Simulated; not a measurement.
## LiRuS2 in the alpha-NaFeO2 structure: trends of the computed U

Wanted: U for Ru in LiRuS2 in the alpha-NaFeO2 structure without fitting to experiment, with its cost and its spread between recipes.

Method: functionals named at each step; plane waves, U on orthogonalised atomic orbitals unless named otherwise, collinear spin, no spin–orbit coupling.

## (1) The starting structure

It takes space group R-3m (No. 166, trigonal). The conventional cell has a = 3.505 Å, b = 3.505 Å, c = 15.692 Å, α = 90.00°, β = 90.00°, γ = 120.00°. Nearest to Li lie 6 S at 2.48 Å. Nearest to Ru lie 6 S at 2.34 Å. Nearest to S lie 3 Ru at 2.34 Å and 3 Li at 2.48 Å. alpha-NaFeO2 prototype, lattice guessed from radii. Farther neighbours and most contacts between anions are not listed.

This cell was built for the study (alpha-NaFeO2 prototype, lattice guessed from radii), not taken from an experiment; the compound need not form in this structure.

The parent cell was relaxed beforehand under LDA with U = 2 eV on Ru d, ortho-atomic projectors, D3(BJ) dispersion, from parallel moments.

## (2) The reference order

The response depends on the magnetic state, so a state is chosen first, with a typed U.

3 starts were run under PBEsol with U = 1.96 eV on Ru d, ortho-atomic projectors; the lowest per atom is taken, and its run is shown. Energies are taken at zero occupation width.

input.yaml

```yaml
crystal:
  lattice:
    - [3.505112634, 2.023677722, 10.461520664]
    - [0.0, 2.023677722, 10.461520664]
    - [1.752556317, -1.011838862, 10.461520664]
  atoms:
    - { symbol: Li, position: [0.0, 0.0, 0.0] }
    - { symbol: Li, position: [0.5, 0.0, 0.0] }
    - { symbol: Ru, position: [0.75, 0.5, 0.5], spin: 2.0 }
    - { symbol: Ru, position: [0.25, 0.5, 0.5], spin: -2.0 }
    - { symbol: S, position: [0.879202734, 0.241594532, 0.241594532] }
    - { symbol: S, position: [0.379202734, 0.241594532, 0.241594532] }
    - { symbol: S, position: [0.620797266, 0.758405468, 0.758405468] }
    - { symbol: S, position: [0.120797266, 0.758405468, 0.758405468] }
magnetization:
  spin_polarized: true
kpoints:
  mp_grid: { grid: [9, 9, 9] }
hamiltonian:
  xc: pbesol
  hubbard:
    sites: [{ species: Ru, l: d, u_eff: 1.96 }]
    projectors: ortho-atomic
scf:
  occupations: { method: fermi_dirac, width: 0.05 }
output:
  eigenvalues: true
```

Run with:

```console
dft run input.yaml --threads 4 --pin off --max-ram 8192MiB --backend cpu --events-out ev --progress --plain --runs-dir out
```

Numbers of over 12 decimals in the logs are rounded to 6 here.

Log:

```text
basis.fft_grid_basis auto: the FFT boxes are laid along the combinations [[1, 0, -1], [0, 1, -1], [0, 0, 1]] of the cell's own vectors, 3.505, 3.505 and 10.655 Å long. The dense box has 24×24×72 points. Along the cell's own vectors, as sized, it would have 75×72×72, 9.38 times as many. Of the 12 symmetry operations that the crystal satisfies within crystal.symmetry.tolerance (time reversal apart; of a slab, those tha [...]
Engine: dft, aarch64-unknown-linux-gnu
Pseudopotentials: kind: paw
Pseudopotential: Li, paw, valence charge 3, recommended cutoff 420 eV (normal), Li.paw
Pseudopotential: Ru, paw, valence charge 16, recommended cutoff 420 eV (normal), Ru.paw
Pseudopotential: S, paw, valence charge 6, recommended cutoff 420 eV (normal), S.paw
Functional definition: PBEsol
  exchange = pbesol_x
  correlation = pbesol_c
Crystal: 8 atoms, lattice volume = 111.309 Å³
Basis set: ecut = 420 eV, 2165 PW (Γ), FFT grids on a1−a3, a2−a3, a3
Bands: 41, of which v1, the nominal top of the filled ones, is band 31 counted from 1 (30 counted from 0)
Symmetry: 12 space group operations
Space group: R-3m (ITA 166), of the structure as read, at distance tolerance 4.8e-5 Å
Magnetic group: BNS 166.102 (UNI 1332), of the structure as read, at distance tolerance 4.8e-5 Å
k-points: 85 of 729
Non-local potential: Li, projectors of the file, l = 0: 3, l = 1: 2, l = 2: 1
Non-local potential: Ru, projectors of the file, l = 0: 3, l = 1: 2, l = 2: 2, l = 3: 1
Non-local potential: S, projectors of the file, l = 0: 2, l = 1: 2, l = 2: 2
[...]
Spin contamination: 0.1224 ħ² per cell (⟨S²⟩ above its minimum at these occupations)
Per-site moments (μB) at R_I (Å): [(2.377601253283114e-18, 1.024437), (-3.1179625008625305e-18, 1.024437), (0.176309, 0.965440), (-0.176309, 0.965440), (-0.026930, 0.965440), (0.026930, 0.965440), (-0.026930, 0.965440), (0.026930, 0.965440)]
Free energy (F): -15580.334332 eV
Harris-Foulkes:  -15580.334332 eV  (|F-HF|=9.09e-12)
Internal energy: -15580.290094 eV  (E = F + TS)
E sigma→0 (E₀):  -15580.312213 eV
Entropy (-TS):   -0.044237 eV (-5.530 meV/atom)
Fermi energy:    11.143065 eV
--- Per-component energies (eV) ---
  E_band       = -495.133674
  E_kinetic    = 1519.791877
  E_local      = -5166.322837  (includes V_loc(G=0)·N_el)
  E_nonlocal   = 742.914999
  E_hartree    = 1885.831940
  E_xc         = -791.310471
  E_vxc        = -863.330912  (∫ρ·V_xc dr)
  E_hubbard    = 3.216168  (on-site DFT+U / exact-exchange correction)
  E_vhub       = -7.896548  (the Hubbard potential's part of the band-sum identity)
  E_paw        = -9177.740769  (= ΣΔE_a)
  E_vpaw       = -491.953120  (= ΣTr[D̂ρ^β])
  E_aug_tail   = -0.000373  (compensation charges beyond the density's cutoff)
  E_ewald      = -4597.425017
  E_core_change = 0.754389  (= ΣΔE_core)
  E_smearing   = -0.044237  (= −TS)
  E_closure    = -0.000000  (closes the sum)
  Σ components = -15580.334332   (vs F -15580.334332, Δ=0.00e0)
--- Band table (eV; the first three rows and the last of 170) ---
  k-point 0 ↑: bands = [... 27 lower, 10.2947, 10.2947, 10.7519, 10.9267, 11.3306, 14.3991, 14.3991, 14.4731, ... 6 higher]
  k-point 1 ↑: bands = [... 27 lower, 10.4168, 10.6782, 10.8116, 11.2050, 11.6779, 13.4342, 13.9454, 14.1000, ... 6 higher]
  k-point 2 ↑: bands = [... 27 lower, 10.4452, 10.6531, 11.0154, 11.3628, 11.6436, 13.2708, 13.4059, 13.6444, ... 6 higher]
  k-point 84 ↓: bands = [... 27 lower, 10.1644, 10.2150, 10.2150, 11.2436, 11.4064, 14.3809, 14.3809, 14.4510, ... 6 higher]
Occupation matrices written to <dir>
[key lines of the parts left out:]
SCF converged after 18 iterations
Magnetization: 0.0000 μB (31.0000 up, 31.0000 down)
```

The job ended after 12 s (4 threads of Arm Neoverse V1, shared host; peak memory 0.88 GiB; 47 s of CPU time).

The column dr2 measures how far the density is from self-consistency, as an energy; F and HF (Harris–Foulkes) agree once it is small.

| start | atoms | final state | energy (meV an atom) |
| --- | --- | --- | --- |
| parallel + | 4 | non-magnetic | 0.3 |
| compensated q=(0,0,1/2) +− | 8 | non-magnetic | 0.2 |
| compensated q=(1/2,1/2,1/2) +− | 8 | antiferromagnetic | 0.0 |

Spin moment in the sphere by atom:

| atom | spin moment in the sphere (μB) |
| --- | --- |
| Li1 | 0.000 |
| Li2 | 0.000 |
| Ru3 | 0.176 |
| Ru4 | -0.176 |
| S5 | -0.027 |
| S6 | 0.027 |
| S7 | -0.027 |
| S8 | 0.027 |

Spin density of the compensated q=(0,0,1/2) +− start:

## (3) PBE, q-mesh 2×2×2, from U = 6 eV

The response is now measured on a state that already has a U. Where the value that comes out equals the one put in, U is self-consistent.

input.yaml: that of step 2 with these lines changed.

```diff
@@ -8,4 +8,4 @@
     - { symbol: Li, position: [0.5, 0.0, 0.0] }
-    - { symbol: Ru, position: [0.75, 0.5, 0.5], spin: 2.0 }
-    - { symbol: Ru, position: [0.25, 0.5, 0.5], spin: -2.0 }
+    - { symbol: Ru, position: [0.75, 0.5, 0.5], spin: 0.5 }
+    - { symbol: Ru, position: [0.25, 0.5, 0.5], spin: -0.5 }
     - { symbol: S, position: [0.879202734, 0.241594532, 0.241594532] }
@@ -17,8 +17,9 @@
 kpoints:
-  mp_grid: { grid: [9, 9, 9] }
+  mp_grid: { grid: [6, 6, 6] }
 hamiltonian:
-  xc: pbesol
+  xc: pbe
   hubbard:
-    sites: [{ species: Ru, l: d, u_eff: 1.96 }]
+    sites: [{ species: Ru, l: d, u_eff: linear-response, starting_u: 6.0 }]
     projectors: ortho-atomic
+    lr: { qmesh: [2, 2, 2] }
 scf:
```

Log:

```text
[...]
davidson cushion auto → off  (block headroom 9 ≥ Hubbard manifold empty extent 3; pin scf.eigensolver.cushion to override)
LR-U cycle 1: input U_eff = [6.000, 6.000] eV
Crystal: 8 atoms, lattice volume = 111.309 Å³
Basis set: ecut = 420 eV, 2165 PW (Γ), FFT grids on a1−a3, a2−a3, a3
Bands: 40, of which v1, the nominal top of the filled ones, is band 31 counted from 1 (30 counted from 0)
Symmetry: 12 space group operations
[...]
k-points: 32 of 216
[...]
Starting moments: Σ|m| = 1 μB on 2 of 8 sites
[...]
iter 1 solved again at ethr=1.36e-3 eV; its pass at ethr=1.00e-1 eV (dr2=8.41e-1 eV) is discarded
[...]
SCF iter  15: F=—  HF=-15769.899978 eV  |F-HF|=—  |Δ(HF+E_count)|=   3.57e-3  Δρ=1.41e-3 (↑1.41e-3 ↓1.41e-3)  dr2=2.23e-4  dr2_m=1.83e-3  M=0.000 μB ∫|m|=1.039 μB  β_m=0.30  ethr=1.43e-6  ⟨swp⟩=2.8  Hψ=2335  notcnv=0  defer=1
[...]
spin-set hold released at iteration 15 (site moments' squared step at or under half its running peak, from the soft ceiling on): the magnetisation degrees of freedom join the quasi-Newton model from the next iteration; the mixer history was flushed
SCF iter  16: F=—  HF=-15769.902487 eV  |F-HF|=—  |Δ(HF+E_count)|=   2.51e-3  Δρ=1.26e-3 (↑1.26e-3 ↓1.26e-3)  dr2=1.79e-4  dr2_m=1.44e-3  M=0.000 μB ∫|m|=1.022 μB  β_m=0.40  ethr=3.59e-7  ⟨swp⟩=3.0  Hψ=2586  notcnv=0  defer=1
[...]
SCF iter  26: F=-15769.908823 eV  HF=-15769.908823 eV  |F-HF|=0.00e0  |Δ(HF+E_count)|=  1.09e-10  Δρ=5.03e-8 (↑5.03e-8 ↓5.03e-8)  dr2=8.95e-12  dr2_m=9.77e-13  M=0.000 μB ∫|m|=0.882 μB  ethr=1.00e-12 (applied; sched 1.00e-12)  ⟨swp⟩=2.8  Hψ=2330  notcnv=0
SCF 1 converged in 26 iterations: F = -15769.908823 eV  dr2 = 8.95e-12
[...]
LR-U reference ψ shed before the perturbed-orbit SCFs — 0.08 GiB of wavefunction and exchange-operator storage released
NSCF: frozen V_eff on 32 k-points
[...]
DFPT response loops at q = (0, 0, -0.5) (fractional): preconditioner auto → Kerker (q_TF=auto, 2.475 Å⁻¹) (partly filled bands, converged f_vac=0.000); β = 1.00, the filter's whole step (`scf.mixing.beta` (0.30) is not read by the response loops under this deck's `scf.mixing.preconditioner`; to damp them name `kerker` or `kerker_dos`, under which they read `scf.mixing.beta`, and type it under 1.00, their step now; both keys bind the ground state too); Broyden in place of MSR1
[...]
LR-U cycle 1: largest |computed − input| of the U and V asked for = 1.7837 eV
LR-U result after 1 cycle(s), on the 2×2×2 q mesh at shift [0, 0, 0]:
  orbit [2]: n₀ = 7.3572, χ₀ = -0.6297 eV⁻¹, χ = -0.1723 eV⁻¹, U = 4.216 eV, projected Ū = 4.216 eV over the magnetic orbit of site 2 (written back: yes)
[...]
q = [0.0000, 0.0000, 0.0000], weight 0.1250: sites [2] shifted on 32 pairs of k-points with 40 bands, 7 passes, the loops' stops and last bands leave some 6.3e-5 eV⁻¹ in χ
[...]
SCF 2 converged in 24 iterations: F = -15772.532735 eV  dr2 = 1.24e-10
SCF converged after 24 iterations
Magnetization: 0.0000 μB (31.0000 up, 31.0000 down)
Absolute magnetization: 1.0618 μB (∫|ρ↑−ρ↓|, with the PAW one-centre terms)
[...]
Per-site moments (μB) at R_I (Å): [(-1.0618179751434494e-17, 1.024437), (9.478773738659444e-18, 1.024437), (0.300167, 0.965440), (-0.300167, 0.965440), (-0.057164, 0.965440), (0.057164, 0.965440), (-0.057164, 0.965440), (0.057164, 0.965440)]
Free energy (F): -15772.532735 eV
[...]
Internal energy: -15772.498135 eV  (E = F + TS)
E sigma→0 (E₀):  -15772.515435 eV
Entropy (-TS):   -0.034600 eV (-4.325 meV/atom)
Fermi energy:    10.850289 eV
[...]
--- Band table (eV; the first three rows and the last of 64) ---
  k-point 0 ↑: bands = [... 27 lower, 10.3572, 10.3572, 10.4291, 10.8069, 11.3523, 14.5049, 14.5049, 14.6491, ... 5 higher]
  k-point 1 ↑: bands = [... 27 lower, 10.3908, 10.5886, 10.7516, 11.0449, 11.7228, 13.3626, 13.7807, 14.0257, ... 5 higher]
  k-point 2 ↑: bands = [... 27 lower, 9.9188, 9.9962, 10.4376, 10.5070, 11.1086, 13.7401, 13.9725, 14.1800, ... 5 higher]
  k-point 31 ↓: bands = [... 27 lower, 10.2199, 10.2782, 10.2782, 10.8744, 11.4772, 14.4897, 14.4897, 14.6229, ... 5 higher]
Occupation matrices written to <dir>
```

It took 1.7 min on 4 threads; peak memory 1.3 GiB.

The response of each shell:

| site | electrons | χ₀ (1/eV) | χ (1/eV) | U (eV) |
| --- | --- | --- | --- | --- |
| Ru3 | 7.357 | -0.6297 | -0.1723 | 4.22 |
| Ru4 | 7.357 | -0.6297 | -0.1723 | 4.22 |

For Ru3 the on-site elements alone give 1/χ₀ − 1/χ = 4.22 eV, the inverses of the full matrices 4.22 eV, and the program reports 4.22 eV. The state, moments and gap printed next belong to the closing SCF at this U.

This step gave:

| Property | Result |
| --- | --- |
| magnetization | 0 μB |
| final state | antiferromagnetic |
| largest moment | 0.3 μB |

U on Ru is 4.22 eV.

## (4) PBE, q-mesh 2×2×2, isotropic strain to volume × 1.08

A change of volume alters both the overlap and the screening, so U need not stay put.

The cell differs from that of the last finished run.

input.yaml: that of step 3 with these lines changed.

```diff
@@ -2,5 +2,5 @@
   lattice:
-    - [3.505112634, 2.023677722, 10.461520664]
-    - [0.0, 2.023677722, 10.461520664]
-    - [1.752556317, -1.011838862, 10.461520664]
+    - [3.5961949767, 2.0762641371, 10.7333692207]
+    - [0.0, 2.0762641371, 10.7333692207]
+    - [1.7980974884, -1.0381320696, 10.7333692207]
   atoms:
@@ -21,3 +21,3 @@
   hubbard:
-    sites: [{ species: Ru, l: d, u_eff: linear-response, starting_u: 6.0 }]
+    sites: [{ species: Ru, l: d, u_eff: linear-response }]
     projectors: ortho-atomic
```

Log:

```text
[...]
LR-U cycle 1: input U_eff = [0.000, 0.000] eV
Crystal: 8 atoms, lattice volume = 120.213 Å³
Basis set: ecut = 420 eV, 2309 PW (Γ)
Bands: 40, of which v1, the nominal top of the filled ones, is band 31 counted from 1 (30 counted from 0)
Symmetry: 12 space group operations
[...]
k-points: 32 of 216
[...]
Starting moments: Σ|m| = 1 μB on 2 of 8 sites
[...]
SCF iter  17: F=-15779.784420 eV  HF=-15779.784420 eV  |F-HF|=7.28e-12  |Δ(HF+E_count)|=  1.82e-11  Δρ=4.26e-8 (↑4.26e-8 ↓4.26e-8)  dr2=6.25e-12  dr2_m=1.13e-12  M=0.000 μB ∫|m|=1.246 μB  ethr=1.20e-12 (applied; sched 1.00e-12)  ⟨swp⟩=2.4  Hψ=2316  notcnv=0
SCF 1 converged in 17 iterations: F = -15779.784420 eV  dr2 = 6.25e-12
[...]
LR-U cycle 1: largest |computed − input| of the U and V asked for = 3.8718 eV
LR-U result after 1 cycle(s), on the 2×2×2 q mesh at shift [0, 0, 0]:
[...]
SCF 2 converged in 24 iterations: F = -15773.525472 eV  dr2 = 8.03e-11
Symmetry: 4 space group operations
k-points: 68 of 216
[...]
Starting moments: Σ|m| = 1 μB on 2 of 8 sites; this step starts from the density that it was given
[...]
the translation (0.5, 0, 0) carries every atom to within crystal.symmetry.tolerance of an atom of its element with the starting moment reversed, but both spin channels are solved: the run starts from a saved state that isn't shown to keep it, or this solve from the single point that its walk made first
[...]
spin=Collinear: Resta preconditioning applied to the charge; magnetization (m = ρ↑ − ρ↓) channel mixes plain (no charge-response kernel on spin).
[...]
SCF 3 converged in 11 iterations: F = -15773.990403 eV  dr2 = 1.59e-9
[...]
SCF 4 converged in 2 iterations: F = -15773.990403 eV  dr2 = 4.34e-10
Symmetry: 2 space group operations
k-points: 112 of 216
[...]
SCF converged after 2 iterations
Stability not told: the SCF's own minimisation came to no verdict on its close; the lowest value that the minimisation read is 3.0e-2 (residual 6.3e-4): no lower mode is shown, and none is ruled out
Magnetization: -0.0000 μB (31.0000 up, 31.0000 down)
Absolute magnetization: 2.2745 μB (∫|ρ↑−ρ↓|, with the PAW one-centre terms)
[...]
Per-site moments (μB) at R_I (Å): [(-1.2537946782111775e-8, 1.051058), (-1.2537946795305514e-8, 1.051058), (0.829741, 0.990527), (-0.829741, 0.990527), (0.011587, 0.990527), (-0.011587, 0.990527), (0.011587, 0.990527), (-0.011587, 0.990527)]
Free energy (F): -15773.990403 eV
[...]
Internal energy: -15773.990401 eV  (E = F + TS)
E sigma→0 (E₀):  -15773.990402 eV
Entropy (-TS):   -0.000002 eV (-0.000 meV/atom)
Fermi energy:    10.422727 eV
[...]
--- Band table (eV; the first three rows and the last of 136) ---
  k-point 0 ↑: bands = [... 27 lower, 9.0555, 9.2550, 9.2550, 9.7591, 11.8199, 12.8808, 12.8808, 13.2246, ... 5 higher]
  k-point 1 ↑: bands = [... 27 lower, 9.1869, 9.3098, 9.4828, 9.7600, 11.7920, 12.0022, 12.4025, 12.4797, ... 5 higher]
  k-point 2 ↑: bands = [... 27 lower, 8.6729, 8.7273, 9.0929, 9.1388, 11.5118, 12.1859, 12.2042, 12.7832, ... 5 higher]
  k-point 67 ↓: bands = [... 27 lower, 9.1435, 9.1723, 9.1723, 9.3448, 11.8586, 12.8709, 12.8709, 13.2131, ... 5 higher]
Occupation matrices written to <dir>
```

It took 12 min on 4 threads; peak memory 3 GiB.

The response of each shell:

| site | electrons | χ₀ (1/eV) | χ (1/eV) | U (eV) |
| --- | --- | --- | --- | --- |
| Ru3 | 7.193 | -1.840 | -0.2279 | 3.87 |
| Ru4 | 7.193 | -1.840 | -0.2279 | 3.87 |

For Ru3 the on-site elements alone give 1/χ₀ − 1/χ = 3.84 eV, the inverses of the full matrices 3.86 eV, and the program reports 3.87 eV. The state, moments and gap printed next belong to the closing SCF at this U.

Numbers from this step:

* magnetization: 0 μB
* final state: antiferromagnetic
* largest moment: 0.83 μB

U on Ru is 3.87 eV. No earlier run differs from this one in a single respect, so no shift is read off.

The run warns that the state on which the response was measured is in doubt.

## (5) PBE, q-mesh 2×2×2, no spin

The response belongs to the state on which it is measured, so another spin state can give another U.

input.yaml, the sections that differ from step 4:

```yaml
crystal:
  lattice:
    - [3.505112634, 2.023677722, 10.461520664]
    - [0.0, 2.023677722, 10.461520664]
    - [1.752556317, -1.011838862, 10.461520664]
  atoms:
    - { symbol: Li, position: [0.0, 0.0, 0.0] }
    - { symbol: Li, position: [0.5, 0.0, 0.0] }
    - { symbol: Ru, position: [0.75, 0.5, 0.5] }
    - { symbol: Ru, position: [0.25, 0.5, 0.5] }
    - { symbol: S, position: [0.879202734, 0.241594532, 0.241594532] }
    - { symbol: S, position: [0.379202734, 0.241594532, 0.241594532] }
    - { symbol: S, position: [0.620797266, 0.758405468, 0.758405468] }
    - { symbol: S, position: [0.120797266, 0.758405468, 0.758405468] }
magnetization:
  spin_polarized: false
# kpoints, hamiltonian, scf, output: as in step 4
```

Log:

```text
[...]
LR-U cycle 1: input U_eff = [0.000, 0.000] eV
Crystal: 8 atoms, lattice volume = 111.309 Å³
Basis set: ecut = 420 eV, 2165 PW (Γ), FFT grids on a1−a3, a2−a3, a3
Bands: 39, of which v1, the nominal top of the filled ones, is band 31 counted from 1 (30 counted from 0)
Symmetry: 24 space group operations
[...]
k-points: 32 of 216
[...]
k-point 0: bands = [... 27 lower, 10.3346, 10.3346, 10.5884, 10.7815, 11.0498, 14.5638, 14.5638, 14.6241, ... 4 higher]
  k-point 1: bands = [... 27 lower, 10.3893, 10.5838, 10.7172, 11.0967, 11.5065, 13.3973, 13.7967, 14.0628, ... 4 higher]
  k-point 2: bands = [... 27 lower, 9.9201, 10.0189, 10.3721, 10.6190, 10.8090, 13.7786, 14.0414, 14.1822, ... 4 higher]
  k-point 31: bands = [... 27 lower, 10.2307, 10.2307, 10.2307, 11.0931, 11.0931, 14.5727, 14.5727, 14.5727, ... 4 higher]
Occupation matrices written to <dir>
[key lines of the parts left out:]
SCF converged after 9 iterations
Free energy (F): -15772.253661 eV
Fermi energy:    10.775169 eV
```

Elapsed: 53 s, on 4 threads; peak memory 0.87 GiB.

The response of each shell:

| site | electrons | χ₀ (1/eV) | χ (1/eV) | U (eV) |
| --- | --- | --- | --- | --- |
| Ru3 and 1 alike | 7.260 | -1.727 | -0.2023 | 4.38 |

For Ru3 the on-site elements alone give 1/χ₀ − 1/χ = 4.36 eV, the inverses of the full matrices 4.36 eV, and the program reports 4.38 eV, after an interpolation towards a dense mesh that it makes on unshifted meshes and on single cells of several shells. The state, moments and gap printed next belong to the closing SCF at this U.

This step gave:

- magnetization: 0 μB
- final state: non-magnetic

U on Ru is 4.38 eV. No earlier run differs from this one in a single respect, so no shift is read off.

Spin is switched off in this run, so a non-magnetic state is imposed, not found.

(Part 1 of 3 ends here.)

[Logs and program files are shortened in this print: banners, set-up blocks, solver, clock and traceback lines can be left out without a mark of their own.]

[Logs are printed without paths, hosts, clocks, repeated set-up lines and the standing remarks that a program may print on its own settings, such as how far it seeks lower states.]

[Hosts, paths, dates, database ids (printed as entryN), source tags and the programs' standing remarks are cut or masked in the printed files.]

[Where a cell is said to come from a database of computed structures, the database is the Materials Project.]
